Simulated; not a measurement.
## Rh(111) / 5.0 Å / 1 layer Zn(0001) / 5.0 Å / Rh(111): current against voltage

Does scattering inside the middle film matter for Rh(111) / 5.0 Å / 1 layer Zn(0001) / 5.0 Å / Rh(111)?

Calculated with an electronic-structure code; plane-wave DFT, PBE, PAW files; density and current solved under bias between two reservoirs (Landauer), atoms on ideal sites; PAW set soft_1.

**1. Set-up**

The cell holds 25 atoms: 24 Rh and 1 Zn. Its edges and angles: a = 2.689 Å, b = 2.689 Å, c = 72.306 Å, α = 90.0°, β = 90.0°, γ = 120.0°. It derives from Rh and Zn. Regions: left lead, 12 atoms (12 Rh); right lead, 12 atoms (12 Rh); film, 1 atom (1 Zn). Vacuum lies along c.

**2. With a voltage probe of 25 meV**

The density is solved on a 8×8 mesh with one point along the slab's normal, since vacuum closes the cell; the transmission takes a finer 16×16 mesh, because tunnelling weighs small parts of the zone. The current is taken at 300 K, and the energy step of 0.036 eV resolves that Fermi function; the density is filled with the wider smearing of 0.1 eV, which the coarser mesh needs. The outer part of each lead acts as a reservoir. The middle film gets a voltage probe: a level width of 0.025 eV and a Fermi level of its own, at which no net current enters it.

input.yaml

```yaml
crystal:
  lattice:
    - [2.6891977995, 0.0, 0.0]
    - [-1.3445988998, 2.3289136102, 0.0]
    - [0.0, 0.0, 72.3058577926]
  atoms:
    - { symbol: Rh, position: [0.0, 0.0, 0.0968109668] }
    - { symbol: Rh, position: [0.3333333333, 0.6666666667, 0.1271780889] }
    - { symbol: Rh, position: [0.6666666667, 0.3333333333, 0.1575452109] }
    - { symbol: Rh, position: [0.0, 0.0, 0.187912333] }
    - { symbol: Rh, position: [0.3333333333, 0.6666666667, 0.218279455] }
    - { symbol: Rh, position: [0.6666666667, 0.3333333333, 0.2486465771] }
    - { symbol: Rh, position: [0.0, 0.0, 0.2790136991] }
    - { symbol: Rh, position: [0.3333333333, 0.6666666667, 0.3093808212] }
    - { symbol: Rh, position: [0.6666666667, 0.3333333333, 0.3397479433] }
    - { symbol: Rh, position: [0.0, 0.0, 0.3701150653] }
    - { symbol: Rh, position: [0.3333333333, 0.6666666667, 0.4004821874] }
    - { symbol: Rh, position: [0.6666666667, 0.3333333333, 0.4308493094] }
    - { symbol: Zn, position: [0.3333333333, 0.6666666667, 0.5] }
    - { symbol: Rh, position: [0.3333333333, 0.6666666667, 0.5691506906] }
    - { symbol: Rh, position: [0.6666666667, 0.3333333333, 0.5995178126] }
    - { symbol: Rh, position: [0.0, 0.0, 0.6298849347] }
    - { symbol: Rh, position: [0.3333333333, 0.6666666667, 0.6602520567] }
    - { symbol: Rh, position: [0.6666666667, 0.3333333333, 0.6906191788] }
    - { symbol: Rh, position: [0.0, 0.0, 0.7209863009] }
    - { symbol: Rh, position: [0.3333333333, 0.6666666667, 0.7513534229] }
    - { symbol: Rh, position: [0.6666666667, 0.3333333333, 0.781720545] }
    - { symbol: Rh, position: [0.0, 0.0, 0.812087667] }
    - { symbol: Rh, position: [0.3333333333, 0.6666666667, 0.8424547891] }
    - { symbol: Rh, position: [0.6666666667, 0.3333333333, 0.8728219111] }
    - { symbol: Rh, position: [0.0, 0.0, 0.9031890332] }
kpoints:
  mp_grid: { grid: [8, 8, 1] }
hamiltonian:
  xc: pbe
  pseudopotentials: { kind: paw, paw: { folder: soft_1 } }
scf:
  occupations: { method: fermi_dirac, width: 0.1 }
  max_iter: 80
output:
  current_voltage:
    leads: [[5, 6], [18, 19]]
    bias: [0.5]
    kmesh: [16, 16]
    de: 0.036
    electrode_ends: [11, 13]
    voltage_probe: { sites: [12, 12], broadening: 0.025 }
  write_potential: true
  write_density: true
  volumetric_format: npy
```

Run with:

```
$ dft run input.yaml --threads 4 --pin off --max-ram 15360MiB --backend cpu --events-out ev --progress --plain --runs-dir out
```

Numbers of over 12 decimals in the logs are rounded to 6 here.

What it wrote:

```text
Engine: dft, aarch64-unknown-linux-gnu
Pseudopotentials: kind: paw
Pseudopotential: Rh, paw, valence charge 17, recommended cutoff 420 eV (normal), soft_1/Rh.paw
Pseudopotential: Zn, paw, valence charge 12, recommended cutoff 420 eV (normal), soft_1/Zn.paw
Functional definition: PBE
  parameter kappa = 0.804
  parameter beta = 0.066725
  exchange = pbe_x(kappa = kappa, mu = beta*pi^2/3)
  correlation = pbe_c(beta = beta)
Crystal: 25 atoms, lattice volume = 452.845 Å³
Basis set: ecut = 420 eV, 8983 PW (Γ)
Bands: 252, of which v1, the nominal top of the filled ones, is band 210 counted from 1 (209 counted from 0)
Symmetry: 6 space group operations
Space group: P3m1 (ITA 156), of the structure as read, at distance tolerance 7.7e-5 Å
k-points: 10 of 64 (time reversal used)
Non-local potential: Rh, projectors of the file, l = 0: 3, l = 1: 2, l = 2: 2, l = 3: 1
Non-local potential: Zn, projectors of the file, l = 0: 2, l = 1: 2, l = 2: 3, l = 3: 1
PAW form: soft (Blöchl's): semilocal exchange-correlation on the pseudo side does not see the compensation charge
PAW one-centre angular grid: Rh, 590 points (default); XC on 64 Gauss nodes
PAW one-centre angular grid: Zn, 590 points (default); XC on 64 Gauss nodes
Initial wavefunctions: pseudopotential atomic-orbital guess
Functional: x = pbe(κ = 0.804, μ = 0.219515), c = pbe(β = 0.066725)
SCF iter   1: F=—  HF=-156997.598683 eV  |F-HF|=—  |Δ(HF+E_count)|=         —  Δρ=8.97e-2  dr2=9.95e1  ethr=3.10e-3  ⟨swp⟩=6.2  Hψ=8940  notcnv=0  defer=57
preconditioner: auto → LDOS  [metal: Δε(μ)=0.006 eV  Ē_g=6.181 eV  σ=0.100 eV  W_gap=0.01  n_scr=62 (ndim 8)  ℏωp=26.3 eV  f_vac=0.212  D(μ)=37.29/eV (n_scr^D=466)  β→1.0]
SCF iter   2: F=—  HF=-157001.426495 eV  |F-HF|=—  |Δ(HF+E_count)|=    3.83e0  Δρ=1.09e-1  dr2=5.01e1  ethr=3.10e-3  ⟨swp⟩=3.1  Hψ=6411  notcnv=0  defer=94
SCF iter   3: F=—  HF=-156986.482300 eV  |F-HF|=—  |Δ(HF+E_count)|=    1.49e1  Δρ=1.21e-2  dr2=5.82e-1  ethr=3.10e-3  ⟨swp⟩=2.3  Hψ=5180  notcnv=0  defer=118
SCF iter   4: F=—  HF=-156986.340493 eV  |F-HF|=—  |Δ(HF+E_count)|=   1.42e-1  Δρ=2.68e-3  dr2=9.26e-2  ethr=1.39e-4  ⟨swp⟩=3.3  Hψ=6216  notcnv=0  defer=98
SCF iter   5: F=—  HF=-156986.328927 eV  |F-HF|=—  |Δ(HF+E_count)|=   1.16e-2  Δρ=1.33e-3  dr2=9.35e-3  ethr=2.20e-5  ⟨swp⟩=2.1  Hψ=3724  notcnv=0  defer=98
SCF iter   6: F=—  HF=-156986.329221 eV  |F-HF|=—  |Δ(HF+E_count)|=   2.94e-4  Δρ=4.01e-4  dr2=1.94e-3  ethr=2.23e-6  ⟨swp⟩=3.2  Hψ=4696  notcnv=0  defer=97
SCF iter   7: F=—  HF=-156986.329277 eV  |F-HF|=—  |Δ(HF+E_count)|=   5.67e-5  Δρ=1.61e-4  dr2=8.20e-4  ethr=4.62e-7  ⟨swp⟩=2.9  Hψ=3383  notcnv=0  defer=97
SCF iter   8: F=—  HF=-156986.329289 eV  |F-HF|=—  |Δ(HF+E_count)|=   1.19e-5  Δρ=7.66e-5  dr2=1.08e-4  ethr=1.95e-7  ⟨swp⟩=2.1  Hψ=3137  notcnv=0  defer=97
SCF iter   9: F=—  HF=-156986.329278 eV  |F-HF|=—  |Δ(HF+E_count)|=   1.13e-5  Δρ=3.73e-5  dr2=1.05e-5  ethr=2.57e-8  ⟨swp⟩=2.3  Hψ=3393  notcnv=0  defer=97
SCF iter  10: F=—  HF=-156986.330773 eV  |F-HF|=—  |Δ(HF+E_count)|=   1.49e-3  Δρ=9.42e-6  dr2=1.10e-6  ethr=2.49e-9  ⟨swp⟩=2.8  Hψ=3676  notcnv=0  defer=97
SCF iter  11: F=—  HF=-156986.330773 eV  |F-HF|=—  |Δ(HF+E_count)|=   3.43e-7  Δρ=4.02e-6  dr2=2.19e-7  ethr=2.61e-10  ⟨swp⟩=2.6  Hψ=3758  notcnv=0  defer=97
SCF iter  12: F=-156986.330773 eV  HF=-156986.330773 eV  |F-HF|=2.43e-8  |Δ(HF+E_count)|=   2.87e-8  Δρ=1.65e-6  dr2=4.09e-8  ethr=2.38e-11  ⟨swp⟩=12.4  Hψ=7888  notcnv=0
SCF 1 converged in 12 iterations: F = -156986.330773 eV  dr2 = 4.09e-8
  greatest PAW one-centre occupation: 1.000 electrons in one spin orbital (limit 2), on the Rh atom at site 22 (counted from 0), in its partial waves of l = 0
bias +0 V, iteration  1: dr2 5.17e-2 eV, mean Fermi level 15.5463 eV
bias +0 V, iteration  2: dr2 2.50e-3 eV, mean Fermi level 15.5471 eV
bias +0 V, iteration  3: dr2 8.56e-4 eV, mean Fermi level 15.5456 eV
bias +0 V, iteration  4: dr2 5.62e-5 eV, mean Fermi level 15.5468 eV
bias +0 V, iteration  5: dr2 1.11e-5 eV, mean Fermi level 15.5473 eV
bias +0 V, iteration  6: dr2 1.34e-6 eV, mean Fermi level 15.5475 eV
bias +0 V, iteration  7: dr2 1.50e-7 eV, mean Fermi level 15.5476 eV
bias +0 V, iteration  8: dr2 1.23e-8 eV, mean Fermi level 15.5476 eV
transmission: 144 of 1440 steps passed
transmission: 288 of 1440 steps passed
[...]
transmission: 1440 of 1440 steps passed
bias +0.5 V, iteration  1: dr2 2.86e3 eV, mean Fermi level 15.5372 eV
bias +0.5 V, iteration  2: dr2 9.88e2 eV, mean Fermi level 15.5512 eV
bias +0.5 V, iteration  3: dr2 1.16e0 eV, mean Fermi level 15.5422 eV
bias +0.5 V, iteration  4: dr2 1.50e-1 eV, mean Fermi level 15.5464 eV
bias +0.5 V, iteration  5: dr2 2.10e-4 eV, mean Fermi level 15.5476 eV
bias +0.5 V, iteration  6: dr2 1.12e-4 eV, mean Fermi level 15.5475 eV
bias +0.5 V, iteration  7: dr2 8.22e-6 eV, mean Fermi level 15.5475 eV
bias +0.5 V, iteration  8: dr2 1.20e-6 eV, mean Fermi level 15.5475 eV
bias +0.5 V, iteration  9: dr2 2.02e-7 eV, mean Fermi level 15.5475 eV
bias +0.5 V, iteration 10: dr2 8.00e-8 eV, mean Fermi level 15.5475 eV
transmission: 144 of 1440 steps passed
transmission: 288 of 1440 steps passed
[...]
transmission: 1440 of 1440 steps passed
bias +0.5 V, iteration  1: dr2 4.17e-4 eV, mean Fermi level 15.5476 eV
bias +0.5 V, iteration  2: dr2 6.34e-5 eV, mean Fermi level 15.5479 eV
bias +0.5 V, iteration  3: dr2 7.92e-7 eV, mean Fermi level 15.5482 eV
bias +0.5 V, iteration  4: dr2 8.37e-8 eV, mean Fermi level 15.5482 eV
transmission: 144 of 1440 steps passed
transmission: 288 of 1440 steps passed
[...]
transmission: 1440 of 1440 steps passed
bias +0.5 V, iteration  1: dr2 6.47e-5 eV, mean Fermi level 15.5482 eV
bias +0.5 V, iteration  2: dr2 5.64e-6 eV, mean Fermi level 15.5480 eV
bias +0.5 V, iteration  3: dr2 1.35e-7 eV, mean Fermi level 15.5479 eV
bias +0.5 V, iteration  4: dr2 4.43e-8 eV, mean Fermi level 15.5479 eV
transmission: 144 of 1440 steps passed
transmission: 288 of 1440 steps passed
[...]
transmission: 1440 of 1440 steps passed
WARN: The output density's exchange-correlation potential varies sharply where the density is thin. Do not read a vacuum level from v_tot or v_xc, or from such a field of the output density. On a cell that repeats whose density bears no net charge and no dipole along the vacuum's axis use v_es (v_loc + v_h of the components); under efield.dipole_correction with no amplitude use v_es + v_field, which holds any externa [...]
SCF converged after 12 iterations
Free energy (F): -156986.330773 eV
Harris-Foulkes:  -156986.330773 eV  (|F-HF|=2.43e-8)
Internal energy: -156985.042532 eV  (E = F + TS)
E sigma→0 (E₀):  -156985.686653 eV
Entropy (-TS):   -1.288241 eV (-51.530 meV/atom)
Fermi energy:    15.545440 eV
--- Per-component energies (eV) ---
  E_band       = -4698.124160
  E_kinetic    = 13039.106600
  E_local      = -639920.563540  (includes V_loc(G=0)·N_el)
  E_nonlocal   = 7979.290196
  E_hartree    = 313840.859404
  E_xc         = -4917.547469
  E_vxc        = -6122.979462  (∫ρ·V_xc dr)
  E_paw        = -88377.621786  (= ΣΔE_a)
  E_vpaw       = -7354.675182  (= ΣTr[D̂ρ^β])
  E_aug_tail   = 0.001656  (compensation charges beyond the density's cutoff)
  E_ewald      = 241371.432407
  E_smearing   = -1.288241  (= −TS)
  E_closure    = 0.000000  (closes the sum)
  Σ components = -156986.330773   (vs F -156986.330773, Δ=0.00e0)
--- Band table (eV; the first three rows and the last of 10) ---
  k-point 0: bands = [... 206 lower, 14.5257, 14.5257, 14.5994, 14.5994, 14.5995, 14.5995, 14.6193, 14.7705, ... 38 higher]
  k-point 1: bands = [... 206 lower, 14.3836, 14.3836, 14.3927, 14.4306, 14.5094, 14.5347, 14.5803, 14.5803, ... 38 higher]
  k-point 2: bands = [... 206 lower, 14.5740, 14.5740, 14.6122, 14.6169, 14.7092, 14.7093, 14.8363, 14.8363, ... 38 higher]
  k-point 9: bands = [... 206 lower, 15.6967, 15.7468, 15.7469, 15.8708, 15.8708, 15.8849, 15.8849, 15.9798, ... 38 higher]
--- Current–voltage curve ---
  leads      : [5, 6] from 7.00 to 31.15 and [18, 19] from 41.15 to 65.31 Å, reservoirs outside 22.37 and 49.94
  electrodes : end at 31.15 and 41.15 Å
  density    : 266 bands, filled at a thermal energy of 1.000e-1 eV; current at 300 K
  bias (V)   current (A)   every other point   every other energy   edges, levels   drop (V)   electrons moved   misfit (meV)   iterations
        +0      0.0000e0            0.0000e0             0.0000e0        0.0000e0     +0.000            0.00e0           26.8   8
      +0.5     2.5379e-6           2.7257e-6            2.5380e-6      1.5228e-10     +0.491           3.37e-3           27.0   18
  At 0 V the conductance is 6.0812e-6 S, 9.7099e13 S/m².
```

Elapsed: 7.4 min, on 4 threads of Arm Neoverse V2, shared host; peak memory 3 GiB.

The column dr2 measures how far the density is from self-consistency, as an energy; F and HF (Harris–Foulkes) agree once it is small.

Numbers from this step:

```yaml
free_energy: -156986.3308 eV
energy_at_zero_smearing: -156985.6867 eV
fermi_energy: 15.55 eV
conductance_at_0_v: 9.71e13 S/m²
conductance_at_0_v_per_cell: 0.07849 G₀
current_at_0p5_v: 2.54e-6 A
voltage_drop_at_0p5_v: 0.4911 V
cell_area: 6.263 Å²
i_v_at_the_lowest_positive_bias_per_cell: 0.06551 G₀
```

Cell area 6.263 Å². The current through one cell, I by bias:

| bias (V) | current through one cell, I (μA) |
| --- | --- |
| 0.000 | 0 |
| 0.500 | 2.54 |

Curves for up to five of the biases; the window between the two Fermi levels is ±V/2. The transmission per spin, zone mean by energy, zero at the mean Fermi level; read off at these points:

| energy (eV) | 0 V | 0.5 V |
| --- | --- | --- |
| -0.540 | - | 0.0224 |
| -0.504 | - | 0.0251 |
| -0.468 | - | 0.0286 |
| -0.432 | - | 0.0327 |
| -0.396 | - | 0.0363 |
| -0.360 | - | 0.0382 |
| -0.324 | - | 0.0377 |
| -0.288 | 0.0395 | 0.0356 |
| -0.252 | 0.0427 | 0.0298 |
| -0.216 | 0.0455 | 0.0337 |
| -0.180 | 0.0514 | 0.0392 |
| -0.144 | 0.0601 | 0.0457 |
| -0.108 | 0.0688 | 0.0533 |
| -0.072 | 0.0722 | 0.0602 |
| -0.036 | 0.0750 | 0.0671 |
| 0.000 | 0.0752 | 0.0724 |
| 0.036 | 0.0731 | 0.0748 |
| 0.072 | 0.0698 | 0.0741 |
| 0.108 | 0.0668 | 0.0716 |
| 0.144 | 0.0650 | 0.0689 |
| 0.180 | 0.0648 | 0.0672 |
| 0.216 | 0.0661 | 0.0669 |
| 0.252 | 0.0684 | 0.0672 |
| 0.288 | 0.0708 | 0.0706 |
| 0.324 | - | 0.0724 |
| 0.360 | - | 0.0720 |
| 0.396 | - | 0.0701 |
| 0.432 | - | 0.0677 |
| 0.468 | - | 0.0652 |
| 0.504 | - | 0.0632 |
| 0.540 | - | 0.0613 |

Table of open channels of the leads at 0 V, zone mean by energy, zero at the Fermi level:

| energy (eV) | channels left | channels right |
| --- | --- | --- |
| -0.288 | 1.52 | 1.52 |
| -0.252 | 1.52 | 1.52 |
| -0.216 | 1.62 | 1.62 |
| -0.180 | 1.71 | 1.71 |
| -0.144 | 1.76 | 1.76 |
| -0.108 | 1.80 | 1.80 |
| -0.072 | 1.88 | 1.88 |
| -0.036 | 1.88 | 1.88 |
| 0.000 | 1.88 | 1.88 |
| 0.036 | 1.85 | 1.85 |
| 0.072 | 1.85 | 1.85 |
| 0.108 | 1.95 | 1.95 |
| 0.144 | 1.80 | 1.80 |
| 0.180 | 1.80 | 1.80 |
| 0.216 | 1.90 | 1.90 |
| 0.252 | 1.99 | 1.99 |
| 0.288 | 1.97 | 1.97 |

Hartree potential energy less that at 0 V, planar mean, 0.5 V against z:

| z (Å) | Hartree potential energy less that at 0 V, planar mean, 0.5 V (eV) |
| --- | --- |
| 0.0 | -0.00215 |
| 2.5 | 0.115 |
| 5.0 | 0.227 |
| 7.5 | 0.250 |
| 10.0 | 0.250 |
| 12.5 | 0.248 |
| 15.0 | 0.247 |
| 17.5 | 0.247 |
| 20.0 | 0.248 |
| 22.5 | 0.249 |
| 25.0 | 0.246 |
| 27.5 | 0.244 |
| 30.0 | 0.243 |
| 32.5 | 0.224 |
| 35.0 | 0.0178 |
| 37.5 | -0.0288 |
| 40.0 | -0.231 |
| 42.5 | -0.243 |
| 45.0 | -0.245 |
| 47.5 | -0.248 |
| 50.0 | -0.248 |
| 52.5 | -0.246 |
| 55.0 | -0.245 |
| 57.5 | -0.246 |
| 60.0 | -0.247 |
| 62.5 | -0.249 |
| 65.0 | -0.249 |
| 67.5 | -0.221 |
| 70.0 | -0.110 |

The biased cycles converged, and the potential of a lead differs from one period to the next by at most 27 meV, within some hundredths of an eV as wanted.

By hand: at 0.5 V the transmission averages 0.0612 per spin between −V/2 and V/2, so I ≈ G0 T V = 7.748×10⁻⁵ S × 0.0612 × 0.5 V = 2.4e-6 A, against 2.5e-6 A from the program's sum. The listed transmission is the coherent part alone; the rest of the current passes by way of the voltage probe.

[end of part 1 of 2]

[Logs are printed without paths, hosts, clocks, repeated set-up lines and the standing remarks that a program may print on its own settings, such as how far it seeks lower states.]

[Hosts, paths, dates, database ids (printed as entryN), source tags and the programs' standing remarks are cut or masked in the printed files.]
